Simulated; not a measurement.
# Scatterers in a linear Na chain, part 2 of 4

Wanted: T(E), conductance and thermopower of the chain with each of a few defects.

DFT PBE, plane waves, PAW; relaxation of a chain's period (the session's first sound run).

So far, channels at the energy nearest the Fermi level, one spin: step 3 (the perfect wire) 1.

## Step 4: Relaxing the junction, 13 atoms, defect C set into the chain

This step: DFT PBE, plane waves, PAW; relaxation of a junction in a chain, ends held.

System of this step: linear Na chain, C set into the chain. The cell holds 13 atoms: 12 Na and 1 C. Its edges and angles: a = 7.500 Å, b = 7.500 Å, c = 41.946 Å, α = 90.0°, β = 90.0°, γ = 90.0°. Regions: held atoms, 7 atoms (7 Na); free atoms, 6 atoms (5 Na and 1 C). Vacuum lies along a and b. The structure's axis is c.

6 atoms at the defect are free to relax, while 7 stay where the perfect chain has them, so that the ends still repeat as a lead.

input.yaml

```yaml
crystal:
  lattice:
    - [7.5, 0.0, 0.0]
    - [0.0, 7.5, 0.0]
    - [0.0, 0.0, 41.9457583167]
  atoms:
    - { symbol: Na, position: [0.5, 0.5, 0.0] }
    - { symbol: Na, position: [0.5, 0.5, 0.080332633] }
    - { symbol: Na, position: [0.5, 0.5, 0.160665265] }
    - { symbol: Na, position: [0.5, 0.5, 0.240997898] }
    - { symbol: Na, position: [0.5, 0.5, 0.321330531] }
    - { symbol: Na, position: [0.5, 0.5, 0.401663163] }
    - { symbol: Na, position: [0.5, 0.5, 0.481995796] }
    - { symbol: Na, position: [0.5, 0.5, 0.598336837] }
    - { symbol: Na, position: [0.5, 0.5, 0.678669469] }
    - { symbol: Na, position: [0.5, 0.5, 0.759002102] }
    - { symbol: Na, position: [0.5, 0.5, 0.839334735] }
    - { symbol: Na, position: [0.5, 0.5, 0.919667367] }
    - { symbol: C, position: [0.5, 0.5, 0.536804675] }
kpoints:
  mp_grid: { grid: [1, 1, 2] }
scf:
  occupations: { method: fermi_dirac, width: 0.05 }
hamiltonian:
  xc: pbe
relax:
  constraints: [{ sites: [0, 1, 2, 3, 9, 10, 11] }]
  f_tol: 0.03
  max_steps: 40
```

Command:

```console
$ dft run input.yaml --threads 4 --pin off --max-ram 8192MiB --backend cpu --events-out ev --progress --plain --runs-dir out
```

Numbers of over 12 decimals in the logs are rounded to 6 here.

The program printed:

```text
[...]
Crystal: 13 atoms, lattice volume = 2359.449 Å³
Basis set: ecut = 420 eV, 46181 PW (Γ), exchange–correlation on 108×108×576 points (8 copies of the dense FFT grid, shifted against one another)
Bands: 69, of which v1, the nominal top of the filled ones, is band 56 counted from 1 (55 counted from 0)
Symmetry: 8 space group operations
[...]
k-points: 2
[...]
SCF iter   1: F=—  HF=-18075.807405 eV  |F-HF|=—  |Δ(HF+E_count)|=         —  Δρ=2.94e-3  dr2=4.34e0  ethr=1.77e-3  ⟨swp⟩=12.0  Hψ=634  notcnv=0  defer=1
[...]
SCF iter   8: F=-18075.682595 eV  HF=-18075.682597 eV  |F-HF|=2.06e-6  |Δ(HF+E_count)|=   6.81e-6  Δρ=9.50e-6  dr2=4.89e-6  ethr=2.01e-8  ⟨swp⟩=5.0  Hψ=404  notcnv=0
SCF 1 converged in 8 iterations: F = -18075.682595 eV  dr2 = 4.89e-6
[...]
relax step   1: F+E_penalty+E_count = -18075.68259500 eV  Δ(F+E_penalty+E_count) = +0.000e0 eV  max|allowed force component| = 8.451e-1 eV/Å  Δτ_max = 0.0000 Å  (8 SCF iters, dr2 threshold 2.25e-5 eV, accepted)
[...]
SCF iter   1: F=—  HF=-18075.768745 eV  |F-HF|=—  |Δ(HF+E_count)|=         —  Δρ=2.99e-3  dr2=9.87e-1  ethr=7.74e-4  ⟨swp⟩=1.0  Hψ=379  notcnv=0  defer=3
eigensolver tolerance schedule calibrated: the retry pair's looser diagonalisation under-reported the residual by θ = 0.12 (0.20/decade); ethr = c·dr2/N_el runs at the constant in force after the calibration composes with the one it found (an armed cap, an earlier calibration), c = 2.5e-2
[...]
SCF iter   2: F=—  HF=-18075.745689 eV  |F-HF|=—  |Δ(HF+E_count)|=   2.31e-2  Δρ=7.59e-4  dr2=8.40e-2  ethr=2.17e-4  ⟨swp⟩=2.0  Hψ=174  notcnv=0  defer=3
[...]
SCF iter   7: F=-18075.755358 eV  HF=-18075.755362 eV  |F-HF|=4.01e-6  |Δ(HF+E_count)|=   4.05e-5  Δρ=2.57e-5  dr2=2.82e-5  ethr=9.82e-9  ⟨swp⟩=3.0  Hψ=514  notcnv=0
SCF 2 converged in 7 iterations: F = -18075.755358 eV  dr2 = 2.82e-5
relax step   2: F+E_penalty+E_count = -18075.75535846 eV  Δ(F+E_penalty+E_count) = -7.276e-2 eV  max|allowed force component| = 1.594e-1 eV/Å  Δτ_max = 0.1274 Å  (7 SCF iters, dr2 threshold 4.46e-5 eV, accepted)
SCF iter   1: F=—  HF=-18075.764384 eV  |F-HF|=—  |Δ(HF+E_count)|=         —  Δρ=9.14e-4  dr2=1.05e-1  ethr=7.83e-4  ⟨swp⟩=3.0  Hψ=208  notcnv=0  defer=3
[...]
SCF iter   7: F=-18075.762324 eV  HF=-18075.762325 eV  |F-HF|=3.29e-7  |Δ(HF+E_count)|=   3.63e-6  Δρ=5.19e-6  dr2=1.41e-6  ethr=1.42e-9  ⟨swp⟩=3.0  Hψ=517  notcnv=0
SCF 3 converged in 7 iterations: F = -18075.762324 eV  dr2 = 1.41e-6
relax step   3: F+E_penalty+E_count = -18075.76232418 eV  Δ(F+E_penalty+E_count) = -6.966e-3 eV  max|allowed force component| = 6.856e-2 eV/Å  Δτ_max = 0.0286 Å  (7 SCF iters, dr2 threshold 1.59e-6 eV, accepted)
[...]
SCF iter   9: F=-18075.767444 eV  HF=-18075.767444 eV  |F-HF|=3.09e-8  |Δ(HF+E_count)|=   8.66e-8  Δρ=8.36e-7  dr2=7.55e-8  ethr=8.93e-11  ⟨swp⟩=4.0  Hψ=505  notcnv=0
SCF 4 converged in 9 iterations: F = -18075.767444 eV  dr2 = 7.55e-8
[...]
relax step   4: F+E_penalty+E_count = -18075.76744422 eV  Δ(F+E_penalty+E_count) = -5.120e-3 eV  max|allowed force component| = 1.145e-2 eV/Å  Δτ_max = 0.0711 Å  (9 SCF iters, accepted)
SCF converged after 9 iterations
Free energy (F): -18075.767444 eV
[...]
Internal energy: -18075.569893 eV  (E = F + TS)
E sigma→0 (E₀):  -18075.668668 eV
Entropy (-TS):   -0.197551 eV (-15.196 meV/atom)
Fermi energy:    -2.245928 eV
[...]
--- Forces (eV/Å), atoms counted from 1 ---
  atom   1  Na    -0.00000000     0.00000000     0.02204750
  atom   2  Na    -0.00000000     0.00000000    -0.02235529
  atom   3  Na     0.00000000     0.00000000     0.02753734
  atom   4  Na     0.00000000     0.00000000    -0.02405936
  atom   5  Na     0.00000000     0.00000000    -0.00618556
  atom   6  Na     0.00000000     0.00000000    -0.00159054
  atom   7  Na     0.00000000     0.00000000     0.01144608
  atom   8  Na     0.00000000     0.00000000    -0.00391555
  atom   9  Na     0.00000000     0.00000000     0.00202645
  atom  10  Na    -0.00000000     0.00000000    -0.00834096
  atom  11  Na     0.00000000     0.00000000     0.03766671
  atom  12  Na    -0.00000000     0.00000000    -0.02648474
  atom  13  C      0.00000000     0.00000000    -0.00784484
  max |Σ_I F_I| component: 5.28e-5 eV/Å
--- Relaxed structure (4 steps of the walk, 4 accepted, 0 SCFs on fresh bases) ---
  F+E_penalty+E_count = -18075.76744422 eV   max|allowed force component| = 1.145e-2 eV/Å
  atoms:
    - { symbol: Na, position: [0.5, 0.5, 0.0] }
    - { symbol: Na, position: [0.5, 0.5, 0.080332633] }
    - { symbol: Na, position: [0.5, 0.5, 0.160665265] }
    - { symbol: Na, position: [0.5, 0.5, 0.240998] }
    - { symbol: Na, position: [0.5, 0.5, 0.322051] }
    - { symbol: Na, position: [0.5, 0.5, 0.400180] }
    - { symbol: Na, position: [0.5, 0.5, 0.483929] }
    - { symbol: Na, position: [0.5, 0.5, 0.597104] }
    - { symbol: Na, position: [0.5, 0.5, 0.680828] }
    - { symbol: Na, position: [0.5, 0.5, 0.759002102] }
    - { symbol: Na, position: [0.5, 0.5, 0.839334735] }
    - { symbol: Na, position: [0.5, 0.5, 0.919667367] }
    - { symbol: C, position: [0.5, 0.5, 0.540540] }
```

It took 22 s on 4 threads of AMD EPYC 7R13 (Zen 3), shared host; peak memory 2.1 GiB.

The steps of the relaxation:

```
step  energy less that of the first step (eV)  largest force component (eV/Å)
   1                                   0.0000                          0.8451
   2                                  -0.0728                          0.1594
   3                                  -0.0797                          0.0686
   4                                  -0.0848                          0.0114
```

The run keeps the 8 symmetry operations that it works with, so distortions that break them were not tested.

The atoms that moved most (Å):

```
atom     dx     dy      dz  length
 C13  0.000  0.000   0.157   0.157
 Na9  0.000  0.000   0.091   0.091
 Na7  0.000  0.000   0.081   0.081
 Na6  0.000  0.000  -0.062   0.062
 Na8  0.000  0.000  -0.052   0.052
 Na5  0.000  0.000   0.030   0.030
```

The relaxed structure:

```cif
data_structure
_symmetry_space_group_name_H-M 'P 1'
_symmetry_Int_Tables_number 1
_cell_length_a 7.5000
_cell_length_b 7.5000
_cell_length_c 41.9458
_cell_angle_alpha 90.000
_cell_angle_beta 90.000
_cell_angle_gamma 90.000
_cell_volume 2359.45
loop_
_atom_site_label
_atom_site_type_symbol
_atom_site_fract_x
_atom_site_fract_y
_atom_site_fract_z
_atom_site_occupancy
Na1 Na 0.50000 0.50000 0.00000 1
Na2 Na 0.50000 0.50000 0.08033 1
Na3 Na 0.50000 0.50000 0.16067 1
Na4 Na 0.50000 0.50000 0.24100 1
Na5 Na 0.50000 0.50000 0.32205 1
Na6 Na 0.50000 0.50000 0.40018 1
Na7 Na 0.50000 0.50000 0.48393 1
Na8 Na 0.50000 0.50000 0.59710 1
Na9 Na 0.50000 0.50000 0.68083 1
Na10 Na 0.50000 0.50000 0.75900 1
Na11 Na 0.50000 0.50000 0.83933 1
Na12 Na 0.50000 0.50000 0.91967 1
C13 C 0.50000 0.50000 0.54054 1
```

Numbers from this step:

- energy at zero smearing: -18075.6687 eV

The largest force component on a free atom ends at 0.011 eV/Å, under the limit of 0.03. C ends nearest to Na at 2.37 Å and Na at 2.37 Å.

## Step 5: Transmission between the leads, 13 atoms, defect C set into the chain

This step: DFT PBE, plane waves, PAW; transmission of a junction in a chain.

The cell is now read as a scatterer between two semi-infinite leads, named by two sites one period apart. The scattering states in its self-consistent potential are matched to the leads' states at each energy. One point across is taken, as for a wire in vacuum.

input.yaml

```yaml
crystal:
  lattice:
    - [7.5, 0.0, 0.0]
    - [0.0, 7.5, 0.0]
    - [0.0, 0.0, 41.9457583167]
  atoms:
    - { symbol: Na, position: [0.5, 0.5, 0.0] }
    - { symbol: Na, position: [0.5, 0.5, 0.080332633] }
    - { symbol: Na, position: [0.5, 0.5, 0.160665265] }
    - { symbol: Na, position: [0.5, 0.5, 0.240997898] }
    - { symbol: Na, position: [0.5, 0.5, 0.322051497] }
    - { symbol: Na, position: [0.5, 0.5, 0.4001796911] }
    - { symbol: Na, position: [0.5, 0.5, 0.4839294889] }
    - { symbol: Na, position: [0.5, 0.5, 0.5971042679] }
    - { symbol: Na, position: [0.5, 0.5, 0.6808275407] }
    - { symbol: Na, position: [0.5, 0.5, 0.759002102] }
    - { symbol: Na, position: [0.5, 0.5, 0.839334735] }
    - { symbol: Na, position: [0.5, 0.5, 0.919667367] }
    - { symbol: C, position: [0.5, 0.5, 0.540540378] }
kpoints:
  mp_grid: { grid: [1, 1, 3] }
scf:
  occupations: { method: fermi_dirac, width: 0.05 }
hamiltonian:
  xc: pbe
output:
  transmission:
    e_range: [-2, 2]
    de: 0.035
    kmesh: [1, 1]
    reduced_basis: true
    leads: [[11, 0]]
  dos: { projected: true, e_range: [-4, 3] }
  write_potential: true
  write_density: true
  volumetric_format: npy
  elf: true
```

The program printed:

```text
[...]
Crystal: 13 atoms, lattice volume = 2359.449 Å³
Basis set: ecut = 420 eV, 46181 PW (Γ)
Bands: 69, of which v1, the nominal top of the filled ones, is band 56 counted from 1 (55 counted from 0)
Symmetry: 8 space group operations
[...]
k-points: 2 of 3 (time reversal used)
[...]
SCF iter   1: F=—  HF=-18075.940809 eV  |F-HF|=—  |Δ(HF+E_count)|=         —  Δρ=4.70e-3  dr2=8.75e0  ethr=1.77e-3  ⟨swp⟩=13.0  Hψ=690  notcnv=0  defer=3
[...]
SCF iter  13: F=-18075.767534 eV  HF=-18075.767534 eV  |F-HF|=4.91e-9  |Δ(HF+E_count)|=   2.81e-8  Δρ=2.81e-7  dr2=1.40e-8  ethr=8.93e-11  ⟨swp⟩=34.0  Hψ=522  notcnv=0
SCF 1 converged in 13 iterations: F = -18075.767534 eV  dr2 = 1.40e-8
[...]
transmission: 53 of 318 steps passed
transmission: 106 of 318 steps passed
[...]
transmission: 318 of 318 steps passed
WARN: The output density's exchange-correlation potential varies sharply where the density is thin. Do not read a vacuum level from v_tot or v_xc, or from such a field of the output density. On a cell that repeats whose density bears no net charge and no dipole along the vacuum's axis use v_es (v_loc + v_h of the components); under efield.dipole_correction with no amplitude use v_es + v_field, which holds any externa [...]
SCF converged after 13 iterations
Free energy (F): -18075.767534 eV
[...]
Internal energy: -18075.569077 eV  (E = F + TS)
E sigma→0 (E₀):  -18075.668305 eV
Entropy (-TS):   -0.198457 eV (-15.266 meV/atom)
Fermi energy:    -2.240309 eV
[...]
--- Band table (eV) ---
  k-point 0: bands = [... 52 lower, -2.8784, -2.6039, -2.4858, -2.2168, -2.2168, -2.1248, -1.9303, -1.4708, ... 9 higher]
  k-point 1: bands = [... 52 lower, -2.8011, -2.6764, -2.4070, -2.2168, -2.2168, -2.2067, -1.8451, -1.5615, ... 9 higher]
--- Transmission ---
  basis      : 497 plane waves across, 53 finite elements along
  points     : 1, standing for a mesh of 1 x 1
[...]
crystal 0  : Na1, at the sites [11, 0], period 3.3696 Å, over 23.59 Å; its Hamiltonian steps by up to 16.3 meV
[...]
filled         : 9.1 meV over the level at which it is neutral
    channels       : 1.000000e0 a spin
[...]
junction   : crystal 0 to crystal 0, 1.68 to 40.26 Å
    transmission   : 3.869033e-1 a spin
    error estimate : 1.450945e-4 a spin from the reduction of the transverse basis, at the most 1.881690e-3 at -0.810000 eV
    conductance    : 5.2799e13 S/m² at 300 K (5.2747e13 on every other energy)
    error estimate : 0.1 % from the energy spacing and 0.0 % from band edges of the leads and from resonances (wavevectors taken as independent; lower de), 0.0 % from the reduction of the transverse basis, 3.9 % from the steps of its leads' Hamiltonians or their offsets (lay more layers), 1.1 % from the distance to neutral
    resistance     : 1.1680e-2 Ω µm² beyond half of each lead's own
```

The job ended after 40 s (4 threads; peak memory 2 GiB).

Numbers from this step:

```yaml
energy_at_zero_smearing: -18075.6683 eV
transmission_at_the_energy_nearest_the_fermi_level_one_spin: 0.3869
step_of_the_lead_s_hamiltonian: 16.3 meV
conductance_of_the_junction: 0.3833 G₀
```

Table of transmission, one spin by energy, zero at the Fermi level:

energy (eV), transmission, one spin and a bar:
```
    -2.00      0.000 
    -1.90      0.000 
    -1.79      0.000 
    -1.69      0.000 
    -1.58      0.000 
    -1.48      0.000 
    -1.37      0.000 
    -1.23      0.000 
    -1.12      0.000 
    -1.02      0.000 
    -0.92      0.000 
    -0.81      0.609 ##################
    -0.70      1.000 ##############################
    -0.60      0.865 ##########################
    -0.49      0.633 ###################
    -0.39      0.483 ###############
    -0.28      0.438 #############
    -0.18      0.434 #############
    -0.07      0.416 ############
    -0.01      0.387 ############
     0.07      0.352 ###########
     0.17      0.306 #########
     0.28      0.279 ########
     0.38      0.269 ########
     0.48      0.269 ########
     0.59      0.271 ########
     0.69      0.269 ########
     0.80      0.262 ########
     0.91      0.252 ########
     1.01      0.244 #######
     1.11      0.238 #######
     1.22      0.234 #######
     1.36      0.228 #######
     1.47      0.222 #######
     1.57      0.212 ######
     1.68      0.197 ######
     1.78      0.176 #####
     1.89      0.145 ####
     1.99      0.098 ###
```

Table of open channels of the lead, one spin by energy, zero at the Fermi level:

```
energy (eV)  open channels of the lead, one spin
     -0.985                                    0
     -0.810                                    1
     -0.600                                    1
     -0.390                                    1
     -0.215                                    1
     -0.005                                    1
      0.205                                    1
      0.415                                    1
      0.590                                    1
      0.800                                    1
      1.010                                    1
      1.185                                    1
      1.395                                    1
      1.605                                    1
      1.815                                    1
```

Projected DOS an atom over height of the atomic layer and energy from the Fermi level. Layers: Na Na Na Na Na Na Na C Na Na Na Na Na (hydrogen named only where alone); broadened by a Gaussian of 0.15 eV, since few k-points sample the long cell.

Values in states/eV, 22 rows by 13 columns, each cell a mean:
```
0.4 0.4 0.4 0.2 0.1 0.2 0.5 0.2 0.5 0.2 0.1 0.2 0.4
0.2 0.2 0.5 0.6 0.2 0.1 0.5 0.2 0.5 0.1 0.2 0.6 0.5
0.4 0.4 0.3 0.5 0.5 0.1 0.4 0.2 0.4 0.1 0.5 0.5 0.3
0.6 0.6 0.3 0.4 0.8 0.2 0.4 0.3 0.4 0.2 0.8 0.4 0.3
0.4 0.4 0.7 0.2 0.7 0.4 0.3 1.3 0.3 0.4 0.7 0.2 0.7
0.5 0.5 0.5 0.6 0.4 0.7 0.3 8.2 0.3 0.7 0.4 0.6 0.5
0.7 0.7 0.5 0.9 0.3 1.1 0.2 6.9 0.2 1.1 0.3 0.9 0.5
0.8 0.8 0.9 0.7 0.8 1.2 0.3 1.7 0.3 1.2 0.8 0.7 0.9
1.3 1.3 1.3 1.2 1.5 1.3 0.7 2.2 0.7 1.3 1.5 1.2 1.2
1.0 1.0 1.0 1.1 1.0 0.8 0.5 1.4 0.5 0.8 1.1 1.1 1.0
0.2 0.2 0.2 0.2 0.1 0.1 0.1 0.1 0.1 0.1 0.1 0.2 0.2
0.0 0.0 0.0 0.0 0.0 0.0 0.0 0.0 0.0 0.0 0.0 0.0 0.0
0.0 0.0 0.0 0.0 0.0 0.0 0.0 0.0 0.0 0.0 0.0 0.0 0.0
0.0 0.0 0.0 0.0 0.0 0.0 0.0 0.0 0.0 0.0 0.0 0.0 0.0
0.0 0.0 0.0 0.0 0.0 0.0 0.0 0.0 0.0 0.0 0.0 0.0 0.0
0.0 0.0 0.0 0.0 0.0 0.0 0.0 0.0 0.0 0.0 0.0 0.0 0.0
0.0 0.0 0.0 0.0 0.0 0.0 0.0 0.0 0.0 0.0 0.0 0.0 0.0
0.0 0.0 0.0 0.0 0.0 0.0 0.0 0.0 0.0 0.0 0.0 0.0 0.0
0.0 0.0 0.0 0.0 0.0 0.0 0.0 0.0 0.0 0.0 0.0 0.0 0.0
0.0 0.0 0.0 0.0 0.0 0.0 0.0 0.0 0.0 0.0 0.0 0.0 0.0
0.0 0.0 0.0 0.0 0.0 0.0 0.0 0.0 0.0 0.0 0.0 0.0 0.0
0.0 0.0 0.0 0.0 0.0 0.0 0.0 0.0 0.0 0.0 0.0 0.0 0.0
```
Columns: height of the atomic layer (Å) from 0 to 38.6 (not evenly spaced); rows upwards: energy from the Fermi level (eV) from -3.98 to 1.47.

Valence density in the ca plane at fractional y = 0.500, with atoms of Na and C within 0.2 Å of it. It is the smooth field of the valence electrons, not physical close to the nuclei.

Values in e/Å³, 11 rows by 16 columns, each cell a mean:
```
 0  0  0  0  0  0  0  0  0  0  0  0  0  0  0  0
 0  0  0  0  0  0  0  0  0  0  0  0  0  0  0  0
 0  0  0  0  0  0  0  0  0  0  0  0  0  0  0  0
 0  0  0  0  0  0  0  0  0  0  0  0  0  0  0  0
 3  0  0  3  0  0  2  2  0  1  0  3  1  0  0  3
10  0  0 11  0  0  6  6  1  2  0  9  3  0  2 10
 1  0  0  1  0  0  0  1  0  1  0  1  0  0  0  1
 0  0  0  0  0  0  0  0  0  0  0  0  0  0  0  0
 0  0  0  0  0  0  0  0  0  0  0  0  0  0  0  0
 0  0  0  0  0  0  0  0  0  0  0  0  0  0  0  0
 0  0  0  0  0  0  0  0  0  0  0  0  0  0  0  0
```
Columns run along c (16.0 Å, from fractional 0.32 to 0.70 of the cell), rows up along a (7.5 Å). Atoms in or near the plane, at fractional coordinates: Na at (0.32, 0.50), Na at (0.40, 0.50), Na at (0.48, 0.50), Na at (0.60, 0.50), Na at (0.68, 0.50), C at (0.54, 0.50).

Electrostatic potential energy in the ca plane at fractional y = 0.500, with atoms of Na and C within 0.2 Å of it. With pseudopotentials it is smooth inside the atoms' cores, unlike the true potential.

Ten even steps from '0' (-53 eV) to '9' (2 eV), each cell a mean:
```
99999999999999999999999999999999999999999999
99999999999999999999999999999999999999999999
99999999999999999999999999999999999999999999
99999999999999999999999999999999999999999999
99999999999999999999999999999999999999999999
99999999999999999999999999999999999999999999
99999999999999999999999999999999999999999999
78899998878899999887899998899998788999998778
13789998423789998732589962379974148899986226
00589987100689998500179830059960017899983002
01689987200689998610389940069971027899984004
56899998756899999865789986689986578999987657
88999999888999999988899999999998889999998888
99999999999999999999999999999999999999999999
99999999999999999999999999999999999999999999
99999999999999999999999999999999999999999999
99999999999999999999999999999999999999999999
99999999999999999999999999999999999999999999
99999999999999999999999999999999999999999999
99999999999999999999999999999999999999999999
```
Columns run along c (16.0 Å, from fractional 0.32 to 0.70 of the cell; values clipped at the 3rd and 97th percentile), rows up along a (7.5 Å). Atoms in or near the plane, at fractional coordinates: Na at (0.32, 0.50), Na at (0.40, 0.50), Na at (0.48, 0.50), Na at (0.60, 0.50), Na at (0.68, 0.50), C at (0.54, 0.50).

ELF in the ca plane at fractional y = 0.500, with atoms of Na and C within 0.2 Å of it. It is the smooth field of the valence electrons, not physical close to the nuclei.

Ten even steps from '0' (0.00) to '9' (0.96), each cell a mean:
```
34456788888887642100000000000000001356888888
45567888999988753100000000000000012457889999
56778899999998764210000000000000013568899999
67889999999999875311000000000000123688999999
56799999888899985211111111111111113689998888
12479996323589984100013332233210001589974224
00148961000048961000014555555300000279720000
32016820132015840023104887787202320058301221
55304602556303720365514996798225552037104555
24403403524502610542524983498234254026115336
45403503545402610454514984698235463036115545
54105710354104730245304887788214541048202552
10028940000027950001004776676300100169510000
00269984101269972000014443444310001489852112
34689998656799985210112211112210012689987557
67899999999999975311111000000111124689999999
66788999999999874210000000000000113578999999
55677889999998754210000000000000012467899999
44566788899887652100000000000000002356889998
34456778888887642100000000000000001346788888
```
Columns run along c (16.0 Å, from fractional 0.32 to 0.70 of the cell), rows up along a (7.5 Å). Atoms in or near the plane, at fractional coordinates: Na at (0.32, 0.50), Na at (0.40, 0.50), Na at (0.48, 0.50), Na at (0.60, 0.50), Na at (0.68, 0.50), C at (0.54, 0.50).

By hand: the program gives 5.2799 × 10^13 S/m² over the cell's cross-section of 56.25 Å² = 5.625 × 10^-19 m², so one cell conducts 2.970 × 10^-5 S. Divided by G0 = 2e²/h = 7.748 × 10^-5 S this is 0.383 G0, a resistance of 33.7 kΩ.

The conductance is 0.383 G₀, with 1 channel a spin open in the lead. The lead's Hamiltonian steps by 16.3 meV, which the program lets pass, though it counts in the error estimate.

(Part 2 of 4 ends here.)

[Logs are printed without paths, hosts, clocks, repeated set-up lines and the standing remarks that a program may print on its own settings, such as how far it seeks lower states.]

[Hosts, paths, dates, database ids (printed as entryN), source tags and the programs' standing remarks are cut or masked in the printed files.]
